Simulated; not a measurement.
**Phonons of InSe (R3m) against volume**

Aim: how do the optical modes of InSe (R3m) move with volume?

Program: an electronic-structure code. Level of theory: DFT PBEsol+D3(BJ), scalar-relativistic, plane waves, PAW; PAW set soft_1. Results are calculated unless marked as measured.

The database entry behind the starting cell differs from later determinations by our own check (c about 1.5 % long), so it need not match the best structure at ambient conditions.

## Step 1: The structure

The structure is trigonal, space group R3m (No. 160). The conventional cell has a = 4.000 Å, b = 4.000 Å, c = 25.320 Å, α = 90.00°, β = 90.00°, γ = 120.00°. Se has 3 In at 2.64 Å nearest. Nearest to Se lie 3 In at 2.63 Å. Nearest to In lie 3 Se at 2.64 Å and 1 In at 2.82 Å. Nearest to In lie 3 Se at 2.63 Å and 1 In at 2.82 Å. Farther neighbours and most contacts between anions are not listed.

## Step 2: Bringing the structure to rest

Harmonic phonons are second derivatives at a point where the forces vanish, and they are wanted at zero stress, so atoms and cell are relaxed first.

Input file input.yaml:

```yaml
crystal:
  lattice:
    - [2.0, 1.1547005384, 8.44]
    - [-2.0, 1.1547005384, 8.44]
    - [0.0, -2.3094010768, 8.44]
  atoms:
    - { symbol: Se, position: [0.3835, 0.3835, 0.3835] }
    - { symbol: Se, position: [0.1719, 0.1719, 0.1719] }
    - { symbol: In, position: [1.0, 0.0, 0.0] }
    - { symbol: In, position: [0.8886, 0.8886, 0.8886] }
kpoints:
  mp_grid: { grid: [12, 12, 12] }
hamiltonian:
  xc: pbesol
  dispersion: d3bj
  pseudopotentials: { kind: paw, paw: { folder: soft_1 }, xc_functional: pbe }
scf:
  occupations: { method: gaussian, width: 0.02 }
output:
  forces: true
  stress: true
  eigenvalues: true
  write_density: true
  write_potential: true
  elf: true
  volumetric_format: npy
relax:
  adjacent_minimum: "off"
  f_tol: 0.005
  max_steps: 80
  cell: { stress_tol: 0.05 }
```

Launch:

```bash
dft run input.yaml --threads 8 --pin off --max-ram 16384MiB --backend cpu --events-out ev --progress --plain --runs-dir out
```

Numbers of over 12 decimals in the logs are rounded to 6 here.

The log of the run:

```text
basis.fft_grid_basis auto: the FFT boxes are laid along the combinations [[1, -1, 0], [0, 1, 0], [0, -1, 1]] of the cell's own vectors, 4.000, 8.750 and 4.000 Å long. The dense box has 27×60×27 points. Along the cell's own vectors, as sized, it would have 60×60×60, 4.94 times as many. Of the 6 symmetry operations that the crystal satisfies within crystal.symmetry.tolerance (time reversal apart; of a slab, those that  [...]
Engine: dft, aarch64-unknown-linux-gnu
Pseudopotentials: kind: paw
Pseudopotential: Se, paw, valence charge 16, recommended cutoff 420 eV (normal), soft_1/Se.paw
Pseudopotential: In, paw, valence charge 13, recommended cutoff 420 eV (normal), soft_1/In.paw
Functional definition: PBEsol
  exchange = pbesol_x
  correlation = pbesol_c
Crystal: 4 atoms, lattice volume = 116.948 Å³
Basis set: ecut = 420 eV, 2309 PW (Γ), FFT grids on a1−a2, a2, −a2+a3, exchange–correlation on 54×120×54 points (8 copies of the dense FFT grid, shifted against one another)
Bands: 35, of which v1, the nominal top of the filled ones, is band 29 counted from 1 (28 counted from 0)
Symmetry: 6 space group operations
Space group: R3m (ITA 160), of the structure as read, at distance tolerance 4.9e-5 Å
k-points: 189 of 1728 (time reversal used)
Non-local potential: Se, projectors of the file, l = 0: 2, l = 1: 2, l = 2: 3, l = 3: 1
Non-local potential: In, projectors of the file, l = 0: 2, l = 1: 2, l = 2: 2, l = 3: 1
PAW form: soft (Blöchl's): semilocal exchange-correlation on the pseudo side does not see the compensation charge
PAW frozen core: Se, regenerated for the run's functional, and the local potential with it (the file was generated under x = pbe(κ = 0.804, μ = 0.219515), c = pbe(β = 0.066725))
PAW frozen core: In, regenerated for the run's functional, and the local potential with it (the file was generated under x = pbe(κ = 0.804, μ = 0.219515), c = pbe(β = 0.066725))
PAW one-centre angular grid: Se, 590 points (default); XC on 64 Gauss nodes
PAW one-centre angular grid: In, 590 points (default); XC on 64 Gauss nodes
Initial density: superposition of atomic densities (chi_scale 0.1, normalization cell, long waves kept (reshape's long-wave potential 0.70 eV rms))
Initial wavefunctions: pseudopotential atomic-orbital guess
Functional: x = pbesol(κ = 0.804, μ = 0.123457), c = pbesol(β = 0.046)
SCF iter   1: F=—  HF=-21905.181121 eV  |F-HF|=—  |Δ(HF+E_count)|=         —  Δρ=4.96e-2  dr2=1.53e1  ethr=3.10e-3  ⟨swp⟩=6.9  Hψ=28269  notcnv=0
preconditioner: auto → Resta (q_TF=auto, 2.427 Å⁻¹)  ε∞=3.1  [insulator: Δε(μ)=0.164 eV  Ē_g=14.509 eV  σ=0.020 eV  W_gap=1.00  n_scr=30 (ndim 8)  ℏωp=21.2 eV  f_vac=0.029  D(μ)=0.00/eV (n_scr^D=0)  ε∞_Penn≈3.1]
SCF iter   2: F=—  HF=-21902.633246 eV  |F-HF|=—  |Δ(HF+E_count)|=    2.55e0  Δρ=1.93e-2  dr2=4.86e-1  ethr=3.10e-3  ⟨swp⟩=4.6  Hψ=14476  notcnv=0  defer=218
SCF iter   3: F=—  HF=-21902.488124 eV  |F-HF|=—  |Δ(HF+E_count)|=   1.45e-1  Δρ=1.11e-2  dr2=1.12e-1  ethr=8.38e-4  ⟨swp⟩=3.0  Hψ=14333  notcnv=0  defer=221
SCF iter   4: F=—  HF=-21902.453515 eV  |F-HF|=—  |Δ(HF+E_count)|=   3.46e-2  Δρ=1.47e-3  dr2=5.78e-3  ethr=1.93e-4  ⟨swp⟩=2.9  Hψ=12733  notcnv=0  defer=221
SCF iter   5: F=—  HF=-21902.451251 eV  |F-HF|=—  |Δ(HF+E_count)|=   2.26e-3  Δρ=7.69e-4  dr2=9.40e-4  ethr=9.97e-6  ⟨swp⟩=2.0  Hψ=12788  notcnv=0  defer=221
SCF iter   6: F=—  HF=-21902.451795 eV  |F-HF|=—  |Δ(HF+E_count)|=   5.44e-4  Δρ=1.87e-4  dr2=1.51e-4  ethr=1.62e-6  ⟨swp⟩=2.0  Hψ=8576  notcnv=0  defer=221
SCF iter   7: F=—  HF=-21902.451821 eV  |F-HF|=—  |Δ(HF+E_count)|=   2.59e-5  Δρ=5.37e-5  dr2=1.07e-5  ethr=2.60e-7  ⟨swp⟩=2.0  Hψ=7517  notcnv=0  defer=221
SCF iter   8: F=—  HF=-21902.451839 eV  |F-HF|=—  |Δ(HF+E_count)|=   1.75e-5  Δρ=1.85e-5  dr2=5.93e-7  ethr=1.84e-8  ⟨swp⟩=2.0  Hψ=9927  notcnv=0  defer=221
SCF iter   9: F=—  HF=-21902.451839 eV  |F-HF|=—  |Δ(HF+E_count)|=   3.12e-7  Δρ=6.27e-6  dr2=1.54e-7  ethr=1.72e-10  ⟨swp⟩=16.0  Hψ=60575  notcnv=0
SCF iter  10: F=-21902.451839 eV  HF=-21902.451839 eV  |F-HF|=7.59e-9  |Δ(HF+E_count)|=   2.47e-8  Δρ=2.68e-6  dr2=1.44e-8  ethr=1.72e-10  ⟨swp⟩=8.5  Hψ=42239  notcnv=0
SCF 1 converged in 10 iterations: F = -21902.451839 eV  dr2 = 1.44e-8
  Residual-converged pass: ⟨swp⟩=1.0  Hψ=7371  notcnv=0  max |occ|·‖R‖ = 7.1e-9 eV (tolerance 1.0e-8 eV)  dr2=1.44e-8  dr2_onsite=1.01e-8  max |Δocc| = 1.4e-42
  greatest PAW one-centre occupation: 1.000 electrons in one spin orbital (limit 2), on the Se atom at site 1 (counted from 0), in its partial waves of l = 2
relax step   1: F+E_penalty+E_count = -21902.45183888 eV  Δ(F+E_penalty+E_count) = +0.000e0 eV  max|allowed force component| = 2.903e-1 eV/Å  Δτ_max = 0.0000 Å  P = -1.439 GPa  Ω = 116.948 Å³  (10 SCF iters, dr2 threshold 1.00e-7 eV, accepted)
Crystal: 4 atoms, lattice volume = 105.866 Å³
Basis set: ecut = 420 eV, 2079 PW (Γ), FFT grids on a1−a2, a2, −a2+a3, exchange–correlation on 54×120×54 points (8 copies of the dense FFT grid, shifted against one another)
Initial density: handed on by an earlier stage of this run
Initial wavefunctions: those handed on with the density
iter 1 solved again at ethr=8.36e-4 eV; its pass at ethr=3.10e-3 eV (dr2=4.85e-1 eV) is discarded
SCF iter   1: F=—  HF=-21902.542151 eV  |F-HF|=—  |Δ(HF+E_count)|=         —  Δρ=1.28e-2  dr2=4.92e-1  ethr=8.36e-4  ⟨swp⟩=1.1  Hψ=33622  notcnv=0
preconditioner: auto → Resta (q_TF=auto, 2.468 Å⁻¹)  ε∞=3.5  [insulator: Δε(μ)=0.557 eV  Ē_g=14.156 eV  σ=0.020 eV  W_gap=1.00  n_scr=30 (ndim 8)  ℏωp=22.2 eV  f_vac=0.028  D(μ)=0.00/eV (n_scr^D=0)  ε∞_Penn≈3.5]
SCF iter   2: F=—  HF=-21902.445523 eV  |F-HF|=—  |Δ(HF+E_count)|=   9.66e-2  Δρ=4.51e-3  dr2=1.35e-2  ethr=8.36e-4  ⟨swp⟩=3.0  Hψ=9412  notcnv=0
SCF iter   3: F=—  HF=-21902.442354 eV  |F-HF|=—  |Δ(HF+E_count)|=   3.17e-3  Δρ=2.04e-3  dr2=3.00e-3  ethr=2.32e-5  ⟨swp⟩=2.2  Hψ=14440  notcnv=0  defer=212
SCF iter   4: F=—  HF=-21902.442707 eV  |F-HF|=—  |Δ(HF+E_count)|=   3.54e-4  Δρ=7.26e-4  dr2=4.85e-4  ethr=5.17e-6  ⟨swp⟩=2.0  Hψ=12806  notcnv=0  defer=212
SCF iter   5: F=—  HF=-21902.442912 eV  |F-HF|=—  |Δ(HF+E_count)|=   2.05e-4  Δρ=3.01e-4  dr2=6.79e-5  ethr=8.37e-7  ⟨swp⟩=2.0  Hψ=12791  notcnv=0  defer=212
SCF iter   6: F=—  HF=-21902.442926 eV  |F-HF|=—  |Δ(HF+E_count)|=   1.43e-5  Δρ=6.23e-5  dr2=4.13e-6  ethr=1.17e-7  ⟨swp⟩=2.0  Hψ=8076  notcnv=0  defer=212
SCF iter   7: F=—  HF=-21902.442931 eV  |F-HF|=—  |Δ(HF+E_count)|=   4.17e-6  Δρ=2.77e-5  dr2=7.94e-7  ethr=6.90e-10  ⟨swp⟩=13.4  Hψ=64256  notcnv=0
[...]
SCF iter   5: F=—  HF=-21902.493248 eV  |F-HF|=—  |Δ(HF+E_count)|=   7.79e-5  Δρ=1.38e-4  dr2=1.96e-5  ethr=3.13e-7  ⟨swp⟩=2.0  Hψ=12329  notcnv=0  defer=20
SCF iter   6: F=—  HF=-21902.493254 eV  |F-HF|=—  |Δ(HF+E_count)|=   5.62e-6  Δρ=4.06e-5  dr2=1.85e-6  ethr=3.37e-8  ⟨swp⟩=2.0  Hψ=12076  notcnv=0  defer=20
SCF iter   7: F=—  HF=-21902.493257 eV  |F-HF|=—  |Δ(HF+E_count)|=   3.35e-6  Δρ=1.85e-5  dr2=3.58e-7  ethr=3.19e-9  ⟨swp⟩=2.0  Hψ=10186  notcnv=0  defer=20
SCF iter   8: F=—  HF=-21902.493258 eV  |F-HF|=—  |Δ(HF+E_count)|=   3.53e-7  Δρ=4.37e-6  dr2=2.50e-8  ethr=6.17e-10  ⟨swp⟩=2.0  Hψ=10942  notcnv=0  defer=20
SCF iter   9: F=—  HF=-21902.493258 eV  |F-HF|=—  |Δ(HF+E_count)|=   1.39e-8  Δρ=1.53e-6  dr2=2.76e-9  ethr=4.31e-11  ⟨swp⟩=2.0  Hψ=12076  notcnv=0  defer=20
SCF iter  10: F=—  HF=-21902.493258 eV  |F-HF|=—  |Δ(HF+E_count)|=   2.66e-9  Δρ=4.17e-7  dr2=3.31e-10  ethr=4.75e-12  ⟨swp⟩=2.0  Hψ=12076  notcnv=0  defer=20
SCF iter  11: F=—  HF=-21902.493258 eV  |F-HF|=—  |Δ(HF+E_count)|=  2.91e-10  Δρ=2.41e-7  dr2=1.68e-10  ethr=1.00e-12  ⟨swp⟩=7.2  Hψ=35320  notcnv=0
SCF iter  12: F=-21902.493258 eV  HF=-21902.493258 eV  |F-HF|=7.28e-12  |Δ(HF+E_count)|=  5.09e-11  Δρ=8.33e-8  dr2=9.82e-12  ethr=1.00e-12  ⟨swp⟩=4.0  Hψ=34503  notcnv=0
the search or the solves at the SCF's close seem to have found levels that the self-consistency loop had missed (the run counts 3). By its estimate they hold under 1e-12 electrons; where the run keeps them, the occupations were computed again with them
SCF 3 converged in 12 iterations: F = -21902.493258 eV  dr2 = 9.82e-12
relax step   3: F+E_penalty+E_count = -21902.49325761 eV  Δ(F+E_penalty+E_count) = -4.142e-2 eV  max|allowed force component| = 8.126e-2 eV/Å  Δτ_max = 0.0591 Å  P = -0.316 GPa  Ω = 111.774 Å³  energy of the carried Pulay correction = +5.070e-4 eV  (12 SCF iters, accepted)
[...]
relax step   4: F+E_penalty+E_count = -21902.49984717 eV  Δ(F+E_penalty+E_count) = -6.590e-3 eV  max|allowed force component| = 7.265e-2 eV/Å  Δτ_max = 0.0724 Å  P = +0.108 GPa  Ω = 108.580 Å³  energy of the carried Pulay correction = +8.400e-4 eV  (7 SCF iters, dr2 threshold 4.00e-7 eV, accepted)
[...]
relax step   5: F+E_penalty+E_count = -21902.49829300 eV  Δ(F+E_penalty+E_count) = +1.554e-3 eV  max|allowed force component| = 1.058e-1 eV/Å  Δτ_max = 0.0216 Å  P = +0.170 GPa  Ω = 109.435 Å³  energy of the carried Pulay correction = +7.493e-4 eV  (6 SCF iters, dr2 threshold 3.30e-7 eV, rejected (line search))
[...]
relax step   6: F+E_penalty+E_count = -21902.50131925 eV  Δ(F+E_penalty+E_count) = -1.472e-3 eV  max|allowed force component| = 2.141e-2 eV/Å  Δτ_max = 0.0156 Å  P = +0.011 GPa  Ω = 109.290 Å³  energy of the carried Pulay correction = +7.646e-4 eV  (9 SCF iters, accepted)
[...]
relax step   7: F+E_penalty+E_count = -21902.50141652 eV  Δ(F+E_penalty+E_count) = -9.727e-5 eV  max|allowed force component| = 7.867e-4 eV/Å  Δτ_max = 0.0061 Å  P = +0.002 GPa  Ω = 109.513 Å³  energy of the carried Pulay correction = +7.411e-4 eV  (6 SCF iters, dr2 threshold 2.86e-8 eV, accepted)
Initial wavefunctions: pseudopotential atomic-orbital guess (no wavefunctions were taken with the density)
iter 1 solved again at ethr=9.68e-8 eV; its pass at ethr=3.10e-3 eV (dr2=5.61e-5 eV) is discarded
SCF iter   1: F=—  HF=-21902.500715 eV  |F-HF|=—  |Δ(HF+E_count)|=         —  Δρ=6.23e-5  dr2=8.40e-7  ethr=9.68e-8  ⟨swp⟩=3.2  Hψ=46104  notcnv=0
preconditioner: auto → Resta (q_TF=auto, 2.454 Å⁻¹)  ε∞=3.4  [insulator: Δε(μ)=0.341 eV  Ē_g=14.008 eV  σ=0.020 eV  W_gap=1.00  n_scr=30 (ndim 8)  ℏωp=21.9 eV  f_vac=0.048  D(μ)=0.00/eV (n_scr^D=0)  ε∞_Penn≈3.4]
SCF iter   2: F=—  HF=-21902.500716 eV  |F-HF|=—  |Δ(HF+E_count)|=   7.49e-7  Δρ=3.21e-5  dr2=2.56e-7  ethr=1.45e-9  ⟨swp⟩=2.0  Hψ=11595  notcnv=0
SCF iter   3: F=—  HF=-21902.500716 eV  |F-HF|=—  |Δ(HF+E_count)|=   1.07e-7  Δρ=7.52e-6  dr2=1.89e-8  ethr=4.41e-10  ⟨swp⟩=2.0  Hψ=10209  notcnv=0
SCF iter   4: F=—  HF=-21902.500716 eV  |F-HF|=—  |Δ(HF+E_count)|=  7.86e-10  Δρ=8.12e-7  dr2=1.64e-9  ethr=3.26e-11  ⟨swp⟩=2.0  Hψ=12096  notcnv=0
SCF iter   5: F=—  HF=-21902.500716 eV  |F-HF|=—  |Δ(HF+E_count)|=  4.51e-10  Δρ=3.25e-7  dr2=1.12e-10  ethr=2.83e-12  ⟨swp⟩=2.0  Hψ=12096  notcnv=0
SCF iter   6: F=-21902.500716 eV  HF=-21902.500716 eV  |F-HF|=2.55e-11  |Δ(HF+E_count)|=  1.38e-10  Δρ=1.09e-7  dr2=2.03e-11  ethr=1.00e-12  ⟨swp⟩=6.0  Hψ=30357  notcnv=0
SCF 8 converged in 6 iterations: F = -21902.500716 eV  dr2 = 2.03e-11
relax step   8: F+E_penalty+E_count = -21902.50071574 eV  Δ(F+E_penalty+E_count) = +7.008e-4 eV  max|allowed force component| = 8.954e-4 eV/Å  Δτ_max = 0.0000 Å  P = -0.001 GPa  Ω = 109.513 Å³  stress off target by 1.94e-3 GPa  SCF on the basis re-selected at this cell (its energy is not comparable with the rows above)  (6 SCF iters)
basis re-selected at this cell: Δ(F+E_penalty+E_count) = +7.008e-4 eV, ΔP = -0.002 GPa vs the last step (what re-selecting the basis moved, of the pressure what is left beyond the Pulay correction that the steps carried, after the strain that the cell walked since its last selection, with what the two solves' SCF thresholds leave and, on support functions, any second-order correction that the steps lacked; it is no m [...]
SCF converged after 6 iterations
Free energy (F): -21902.500716 eV
Harris-Foulkes:  -21902.500716 eV  (|F-HF|=2.55e-11)
Internal energy: -21902.500716 eV  (E = F + TS)
E sigma→0 (E₀):  -21902.500716 eV
Fermi energy:    8.106843 eV
--- Per-component energies (eV) ---
  E_band       = -883.590904
  E_kinetic    = 660.433136
  E_local      = -7981.929052  (includes V_loc(G=0)·N_el)
  E_nonlocal   = -48.305101
  E_hartree    = 3890.061924
  E_xc         = -452.791320
  E_vxc        = -360.276363  (∫ρ·V_xc dr)
  E_paw        = -12448.910527  (= ΣΔE_a)
  E_vpaw       = -933.637086  (= ΣTr[D̂ρ^β])
  E_aug_tail   = -0.000441  (compensation charges beyond the density's cutoff)
  E_ewald      = -5522.310081
  E_disp       = -1.237965  (pairwise vdW)
  E_core_change = 2.488711  (= ΣΔE_core)
  E_smearing   = -0.000000  (= −TS)
  E_closure    = 0.000000  (closes the sum)
  Σ components = -21902.500716   (vs F -21902.500716, Δ=0.00e0)
--- Forces (eV/Å), atoms counted from 1 ---
  atom   1  Se    -0.00000000    -0.00000000    -0.00054048
  atom   2  Se     0.00000000     0.00000000     0.00042767
  atom   3  In     0.00000000    -0.00000000    -0.00078276
  atom   4  In    -0.00000000    -0.00000000     0.00089539
  max |Σ_I F_I| component: 1.86e-7 eV/Å
--- Stress (GPa, compression-positive) ---
        0.000155       0.000000       0.000000
       -0.000000       0.000155      -0.000000
        0.000000      -0.000000      -0.001945
  P = ⅓ Tr σ = -0.0005 GPa (-0.005 kbar)
--- Band table (eV; the first three rows and the last of 189) ---
  k-point 0: bands = [... 25 lower, 6.4728, 6.4728, 6.7127, 6.7127, 9.8747, 10.0163, 12.2448, 12.2448, ... 2 higher]
  k-point 1: bands = [... 25 lower, 6.3249, 6.3687, 6.6402, 6.6526, 10.0146, 10.4086, 11.8097, 12.3116, ... 2 higher]
  k-point 2: bands = [... 25 lower, 6.0863, 6.1201, 6.4377, 6.7427, 10.1267, 10.5829, 11.6186, 12.3076, ... 2 higher]
  k-point 188: bands = [... 25 lower, 6.4009, 6.7974, 6.7974, 7.9363, 8.2774, 10.1114, 12.1054, 12.1054, ... 2 higher]
--- Relaxed structure (7 steps of the walk, 5 accepted, 1 SCFs on fresh bases) ---
  F+E_penalty+E_count = -21902.50071574 eV   max|allowed force component| = 8.954e-4 eV/Å   (the final SCF, on the basis selected at the relaxed cell)
  cell:  # Å, volume = 109.5125 Å³
    - [1.980390, 1.143378, 8.060684]
    - [-1.980390, 1.143378, 8.060684]
    - [0, -2.286757, 8.060684]
  atoms:
    - { symbol: Se, position: [0.387819, 0.387819, 0.387819] }
    - { symbol: Se, position: [0.167568, 0.167568, 0.167568] }
    - { symbol: In, position: [1.001148, 0.0011479, 0.0011479] }
    - { symbol: In, position: [0.887465, 0.887465, 0.887465] }
```

It took 3.1 min on 8 threads of Arm Neoverse N1, shared host; peak memory 0.94 GiB; 25 min of CPU time.

Relaxation path:

| step | energy less that of the first step (eV) | largest force component (eV/Å) | pressure (GPa) | volume (Å³) |
| --- | --- | --- | --- | --- |
| 1 | 0.0000 | 0.2903 | -1.44 | 116.95 |
| 2 | 0.0089 | 0.9529 | 1.13 | 105.87 |
| 3 | -0.0414 | 0.0813 | -0.32 | 111.77 |
| 4 | -0.0480 | 0.0727 | 0.11 | 108.58 |
| 5 | -0.0465 | 0.1058 | 0.17 | 109.43 |
| 6 | -0.0495 | 0.0214 | 0.01 | 109.29 |
| 7 | -0.0496 | 0.0008 | 0.00 | 109.51 |
| 8* | -0.0489 | 0.0009 | 0.00 | 109.51 |

Relaxation steps marked * repeat the geometry before them on a plane-wave basis chosen anew for their cell, so energy and pressure can jump there. Relaxation steps 2, 5 were tried and not accepted.

Forces are held to the 6 operations that the run works with; a distortion that breaks them can't arise in this run.

| conventional cell, symmetrised | before | after | change |
| --- | --- | --- | --- |
| a (Å) | 4.000 | 3.961 | -1.0 % |
| b (Å) | 4.000 | 3.961 | -1.0 % |
| c (Å) | 25.320 | 24.182 | -4.5 % |
| volume (Å³/atom) | 29.24 | 27.38 | -6.4 % |

The atoms that moved most (Å, as changes of fractional coordinates times the final cell):

| atom | dx | dy | dz | length |
| --- | --- | --- | --- | --- |
| Se2 | 0.000 | 0.000 | -0.105 | 0.105 |
| Se1 | 0.000 | 0.000 | 0.104 | 0.104 |
| In3 | 0.000 | 0.000 | 0.028 | 0.028 |
| In4 | 0.000 | 0.000 | -0.027 | 0.027 |

The relaxed structure:

```xyz
4
Lattice="1.9804 1.1434 8.0607 -1.9804 1.1434 8.0607 0.0000 -2.2868 8.0607" Properties=species:S:1:pos:R:3 pbc="T T T"
Se    0.0000    0.0000    9.3783
Se    0.0000    0.0000    4.0521
In    1.9804    1.1434    8.0884
In    0.0000    0.0000   21.4607
```

This step gave:

```yaml
pressure: -5.45e-4 GPa
gap_on_the_k_mesh: 0.3411 eV
volume_per_atom: 27.38 Å³
```

Electrostatic potential energy in the ac plane of the cell as run, not the conventional one, at fractional y = 0.001, with atoms of In within 0.2 Å of it. With pseudopotentials it is smooth inside the atoms' cores, unlike the true potential.

Ten even steps from '_' (-30 eV) to '@' (12 eV), each cell a mean:
```
______==%%@@@@@@@@@@@@%%%%%%++::__..==####==__
______..++%%@@@@@@@@@@@@@@%%##==______--####==
==..____::##@@@@@@@@@@@@@@@@@@##--______--####
%%++::__..==%%@@@@@@@@@@@@@@@@%%**::______--##
%%%%**--::--**%%@@@@@@@@@@@@@@@@%%**::______==
++%%%%##**++**%%@@@@@@@@@@@@@@@@@@%%**::____..
--##%%@@%%####%%%%@@@@@@@@@@@@@@@@@@%%**--____
::++%%@@@@@@%%%%%%@@@@@@@@@@@@@@@@@@@@%%##==::
==++##%%@@@@@@@@@@@@@@@@@@@@@@@@@@@@@@@@@@##++
##**##%%@@@@@@@@@@@@@@@@@@@@@@@@@@@@@@@@@@%%%%
%%%%%%%%%%@@@@@@@@@@@@@@@@@@@@@@@@@@@@@@@@@@%%
%%##%%%%@@@@@@@@@@@@@@@@@@@@@@@@@@@@@@@@@@@@%%
##****##%%@@@@@@@@@@@@@@@@@@@@@@@@@@@@@@@@@@@@
%%**==++##%%@@@@@@@@@@@@@@@@@@@@@@@@@@@@@@@@@@
@@##======**%%@@@@@@@@@@@@@@@@%%%%@@@@@@@@@@@@
@@%%**======**%%@@@@@@@@@@@@@@%%%%%%%%@@@@@@@@
@@@@%%++==++==**%%@@@@@@@@@@@@%%##****%%@@@@@@
@@@@@@%%++==++==**%%@@@@@@@@@@@@##++--==##%%@@
@@@@@@@@%%++======##%%@@%%@@@@@@%%**::..::++%%
%%@@@@@@@@%%++====++##%%%%%%%%@@@@##--____..==
==##@@@@@@@@%%**====**%%%%####%%%%%%**::______
__--##@@@@@@@@%%##****##%%**++++##%%%%++..____
____==%%@@@@@@@@@@%%##%%%%##==::--++%%%%==____
```
Columns run along a (8.4 Å; values clipped at the 3rd and 97th percentile), rows up along c (8.4 Å). Atoms in or near the plane, at fractional coordinates: In at (0.00, 0.00).

Valence density in the ac plane of the cell as run, not the conventional one, at fractional y = 0.001, with atoms of In within 0.2 Å of it. It is the smooth field of the valence electrons, not physical close to the nuclei.

Ten steps, logarithmic in the rise over the least value, from '0' (0.02 × 1e0 e/Å³) to '9' (9.19 × 1e0 e/Å³), each cell a mean:
```
99842000012233467653358
89974100001122347875335
57886311000011235888533
34676421100000113689853
32355432110000001368875
42233432211000000136886
53222222222100000013577
54211112222211000001346
44321111112221100001234
33321000011222110000123
33321000001122210000123
33322100000112221000012
34432110000011222100012
34444210000001122110001
23555421000000122211000
12456542100000122221100
01346754211000112332100
00134675421100112444310
10013466542211112356642
21001345543222212357874
52100134544333322236898
85210012344333443224799
98521001233333455433589
```
Columns run along a (8.4 Å), rows up along c (8.4 Å). Atoms in or near the plane, at fractional coordinates: In at (0.00, 0.00).

[end of part 1 of 3]

[Logs are printed without paths, hosts, clocks, repeated set-up lines and the standing remarks that a program may print on its own settings, such as how far it seeks lower states.]

[Hosts, paths, dates, database ids (printed as entryN), source tags and the programs' standing remarks are cut or masked in the printed files.]
